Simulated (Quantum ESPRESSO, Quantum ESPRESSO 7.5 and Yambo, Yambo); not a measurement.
# Excitons of MoSeS (2H monolayer (Janus)) on ever denser meshes

Wanted: excitons and ε₂ of MoSeS (2H monolayer (Janus)), with cost.

Method: PBE and many-body steps on it, plane waves, in Quantum ESPRESSO 7.5 and Yambo 5.3.0.

## (1) Set-up

The cell holds 3 atoms: 1 Mo, 1 S and 1 Se. Cell: a = 3.252 Å, b = 3.252 Å, c = 16.000 Å, α = 90.0°, β = 90.0°, γ = 120.0°. Vacuum lies along c.

The structure was relaxed with PBE. The runs that relaxed it are not among those shown.

## (2) Empty states on the mesh, 6×6×1 mesh, 90 bands

This step: Quantum ESPRESSO 7.5; DFT, PBE, plane waves, norm-conserving pseudopotentials.

The sums over transitions need many empty states on a uniform mesh; this step solves for them.

File pw.in:

```
&control
  calculation = 'nscf'
  prefix = 'x'
  outdir = 'o'
  pseudo_dir = 'pseudo'
/
&system
  ibrav = 0
  nat = 3
  ntyp = 3
  ecutwfc = 104.0
  nbnd = 90
  force_symmorphic = .true.
/
&electrons
  conv_thr = 1e-9
  electron_maxstep = 80
  diago_full_acc = .true.
  diago_thr_init = 5e-6
/
ATOMIC_SPECIES
  Mo 95.95 Mo.upf
  S 32.06 S.upf
  Se 78.971 Se.upf
CELL_PARAMETERS angstrom
  3.2520935078 0.0000000001 0.0000000000
  -1.6260467539 2.8163955932 0.0000000000
  0.0000000000 0.0000000000 16.0000000000
ATOMIC_POSITIONS crystal
  Mo 0.3333333333 0.6666666667 0.5036921170
  S 0.6666666667 0.3333333333 0.5991880264
  Se 0.6666666667 0.3333333333 0.3971198566
K_POINTS automatic
  6 6 1 0 0 0
```

Launch:

```sh
$ OMP_NUM_THREADS=1 mpirun -n 8 pw.x -nk 4 -in pw.in > pw.out
```

Output:

```text
Program PWSCF v.7.5 starts

     This program is part of the open-source Quantum ESPRESSO suite
     for quantum simulation of materials; please cite
         "P. Giannozzi et al., J. Phys.:Condens. Matter 21 395502 (2009);
         "P. Giannozzi et al., J. Phys.:Condens. Matter 29 465901 (2017);
         "P. Giannozzi et al., J. Chem. Phys. 152 154105 (2020);
     in publications or presentations arising from this work. More details at

     Atomic positions and unit cell read from directory:
     o/x.save/

     Message from routine setup:
[...]
-206.5832-146.0844-146.0844-146.0278 -59.6745 -46.2791 -46.2754 -46.2308
[...]
29.1361  29.3498  29.5534  30.2050  30.3670  30.7493  31.1311  31.7632
    31.9213  32.2677  33.1022  33.1455  33.7849  33.8730  33.8992  34.1932
    34.3499  34.9536

          k = 0.0000-0.5774 0.0000 ( 17688 PWs)   bands (ev):

     [... further k-points ...]

     highest occupied, lowest unoccupied level (ev):     1.1497    2.7094

     XML data file, pseudopotentials, collected wavefunctions

=------------------------------------------------------------------------------=
   JOB DONE.
=------------------------------------------------------------------------------=
```

Run time: 16 s. Hardware: 8 MPI ranks of Arm Neoverse V2, shared host; peak memory 1.1 GiB.

This step gave:

| Property | Result |
| --- | --- |
| gap | 1.560 eV |
| k of the valence top | 0, 0, 0 |
| k of the conduction bottom | 0.3333, 0.3333, 0 |
| least direct gap | 1.566 eV |
| k points computed | 7 |
| lowest point of the top converged band, above the valence top | 31.52 eV |

On this mesh the gap is 1.560 eV.

The density comes from a self-consistent run that is not shown.

## (3) Conversion and set-up

This step: Yambo 5.3.0; conversion and set-up on PBE, plane waves, norm-conserving pseudopotentials.

The states are converted to the many-body program's format and the q mesh is built.

Launch:

```sh
$ (cd o/x.save; p2y > p2y.log; mv SAVE ../..); yambo > setup.log
```

Output:

```text
 Yambo, version 5.3.0

 [02] CORE Variables Setup
 =========================

  [02.01] Unit cells
  ==================

  Cell kind             :  HCP
  Atoms in the cell     :  Mo  S  Se
  number of Mo atoms    :  1
  number of S  atoms    :  1
  number of Se atoms    :  1

  List of atomic masses
  Mass of Mo    :  95.95000
  Mass of S     :  32.06000
  Mass of Se    :  78.97100

  List of atomic coordinates    : [cc]
  Mo1       : -0.30728E-09   3.5481       15.229      order 1
  S1       :   3.07278   1.77407  18.11682  order 2
[...]
BZ  Q-points                                      :   36

 K/Q-points units:
 rlu = crystal or reduced units; cc = cartesian coordinates; iku = interal k-units

 Q [1]          [rlu]:  0.000000  0.000000  0.000000
 Q [2]          [rlu]: -0.55873E-18  0.16667       0.0000
 Q [3]          [rlu]: -0.11175E-17  0.33333       0.0000
 Q [4]          [rlu]:  0.16762E-17 -0.50000       0.0000
 Q [5]          [rlu]:  0.166667  0.166667  0.000000
 Q [6]          [rlu]:  0.166667  0.333333  0.000000
 Q [7]          [rlu]:  0.333333  0.333333  0.000000

  [03.01] X indexes
  =================

   [03.01.01] Sigma indexes
   ========================

 [06] Game Over & Game summary
```

Hardware: 1 MPI rank.

## (4) Screening and self-energy, 6×6×1 mesh, 90 bands, screening to 108.8 eV

Now the one-shot GW correction: screening in the RPA, then the self-energy of the levels asked for.

This step: G0W0 on PBE, plane waves, norm-conserving pseudopotentials.

File gw1.in:

```
HF_and_locXC
gw0
dyson
ppa
em1d
rim_cut
rim_w
RandQpts= 3000000
RandGvec= 100 RL
CUTGeo= "slab z"
RandGvecW= 9 RL
EXXRLvcs= 104 Ry
VXCRLvcs= 416 Ry
Chimod= "HARTREE"
% BndsRnXp
 1 | 90 |
%
NGsBlkXp= 8 Ry
% LongDrXp
 1 | 1 | 0 |
%
% GbndRnge
 1 | 90 |
%
DysSolver= "n"
ExtendOut
PPAPntXp= 27.21138 eV
% QPkrange
 1 | 1 | 21 | 24 |
 7 | 7 | 21 | 24 |
%
```

Launch:

```sh
$ OMP_NUM_THREADS=2 mpirun -n 4 yambo -F gw1.in -J gw1 -C gw1 > gw1.log
```

Output:

```text
 Yambo, version 5.3.0

 [02] CORE Variables Setup
 =========================

  [... cell, symmetries and grids as in the set-up ...]

  [02.05] Energies & Occupations
  ==============================

  [X] === General ===
  [X] Electronic Temperature                        :  0.000000  0.000000 [eV K]
  [X] Bosonic    Temperature                        :  0.000000  0.000000 [eV K]
  [X] Finite Temperature mode                       : no
  [X] El. density                                   :  0.30025E+24 [cm-3]
[...]
QP @ state[ 1 ] b range                          :  21  24
  QP @ state[ 2 ] K range                          :   7   7
  QP @ state[ 2 ] b range                          :  21  24
  GF energies kind                                 : Perdew, Burke & Ernzerhof(X)+Perdew, Burke & Ernzerhof(C)
  GF WF`s kind                                     : Perdew, Burke & Ernzerhof(X)+Perdew, Burke & Ernzerhof(C)
  Xs energies kind                                 : Perdew, Burke & Ernzerhof(X)+Perdew, Burke & Ernzerhof(C)
  Xs WF`s kind                                     : Perdew, Burke & Ernzerhof(X)+Perdew, Burke & Ernzerhof(C)

 [14] Game Over & Game summary
```

Hardware: 4 MPI ranks.

This step gave:

* G0W0 gap on the points computed: 2.430 eV
* starting gap on the mesh: 1.560 eV
* k of the valence top: 0.3333, 0.3333, 0
* k of the conduction bottom: 0.3333, 0.3333, 0
* least direct G0W0 gap on the computed points: 2.430 eV

The gap on the mesh goes from 1.56 eV to 2.43 eV, a correction of +0.87 eV.

The gap opens by 0.871 eV; the next steps shift the empty bands rigidly by 0.865 eV.

## (5) Empty states on the mesh, 6×6×1 mesh, 39 bands

This step: Quantum ESPRESSO 7.5; DFT, PBE, plane waves, norm-conserving pseudopotentials.

pw.in: that of step 2 with these lines changed.

```diff
@@ -11,3 +11,3 @@
   ecutwfc = 104.0
-  nbnd = 90
+  nbnd = 39
   force_symmorphic = .true.
```

Launch:

```sh
$ OMP_NUM_THREADS=1 mpirun -n 8 pw.x -nk 4 -in pw.in > pw.out
```

Output:

```text
[banner, memory and clock lines left out]
Program PWSCF v.7.5 starts

     Atomic positions and unit cell read from directory:
     o/x.save/

     Message from routine setup:
     using ibrav=0 with symmetry is DISCOURAGED, use correct ibrav instead

     bravais-lattice index     =            0
     lattice parameter (alat)  =       6.1456  a.u.
     unit-cell volume          =     988.9476 (a.u.)^3
     number of atoms/cell      =            3
     number of atomic types    =            3
     number of electrons       =        44.00
[...]
11.1411  11.8607  12.5206  13.1938  13.4645  14.4456  14.4459

          k =-0.0000 0.3849 0.0000 ( 17715 PWs)   bands (ev):

  -206.5832-146.0844-146.0844-146.0278 -59.6745 -46.2791 -46.2754 -46.2308
[...]
-2.9409  -2.6426  -1.5175  -0.5160   0.0453   0.2666   3.2296   3.2700
     4.3993   5.1285   7.6641   8.3395   8.6355   8.9502   9.4360  10.5118
    11.0627  12.3504  12.6526  13.3312  13.5442  14.5870  15.0149

          k = 0.0000-0.5774 0.0000 ( 17688 PWs)   bands (ev):

     [... further k-points ...]

     highest occupied, lowest unoccupied level (ev):     1.1497    2.7094

     XML data file, pseudopotentials, collected wavefunctions
```

It took 4.6 s on 8 MPI ranks; peak memory 0.77 GiB.

Numbers from this step:

```yaml
gap: 1.560 eV
k_of_the_valence_top: 0, 0, 0
k_of_the_conduction_bottom: 0.3333, 0.3333, 0
least_direct_gap: 1.566 eV
k_points_computed: 7
lowest_point_of_the_top_converged_band_above_the_valence_top: 12.54 eV
```

On this mesh the gap is 1.560 eV.

## (6) Conversion and set-up

This step: Yambo 5.3.0; conversion and set-up on PBE, plane waves, norm-conserving pseudopotentials.

Launch:

```sh
$ (cd o/x.save; p2y > p2y.log; mv SAVE ../..); yambo > setup.log
```

Output:

```text
 Yambo, version 5.3.0

 [02] CORE Variables Setup
 =========================

  [02.01] Unit cells
  ==================

  Cell kind             :  HCP
  Atoms in the cell     :  Mo  S  Se
  number of Mo atoms    :  1
  number of S  atoms    :  1
  number of Se atoms    :  1

  List of atomic masses
  Mass of Mo    :  95.95000
  Mass of S     :  32.06000
  Mass of Se    :  78.97100

  List of atomic coordinates    : [cc]
  Mo1       : -0.30728E-09   3.5481       15.229      order 1
  S1       :   3.07278   1.77407  18.11682  order 2
[...]
BZ  Q-points                                      :   36

 K/Q-points units:
 rlu = crystal or reduced units; cc = cartesian coordinates; iku = interal k-units

 Q [1]          [rlu]:  0.000000  0.000000  0.000000
 Q [2]          [rlu]: -0.55873E-18  0.16667       0.0000
 Q [3]          [rlu]: -0.11175E-17  0.33333       0.0000
 Q [4]          [rlu]:  0.16762E-17 -0.50000       0.0000
 Q [5]          [rlu]:  0.166667  0.166667  0.000000
 Q [6]          [rlu]:  0.166667  0.333333  0.000000
 Q [7]          [rlu]:  0.333333  0.333333  0.000000

  [03.01] X indexes
  =================

   [03.01.01] Sigma indexes
   ========================

 [06] Game Over & Game summary
```

(Part 1 of 5 ends here.)

[Paths, hosts, dates, memory and timing lines, banners, echoed tables and standing remarks are left out of the program output.]

[Logs are printed without paths, hosts, clocks, repeated set-up lines and the standing remarks that a program may print on its own settings, such as how far it seeks lower states.]

[Runs of the session that timed out or met a known fault of the program may be left out.]

[Hosts, paths, dates, database ids (printed as entryN), source tags and the programs' standing remarks are cut or masked in the printed files.]
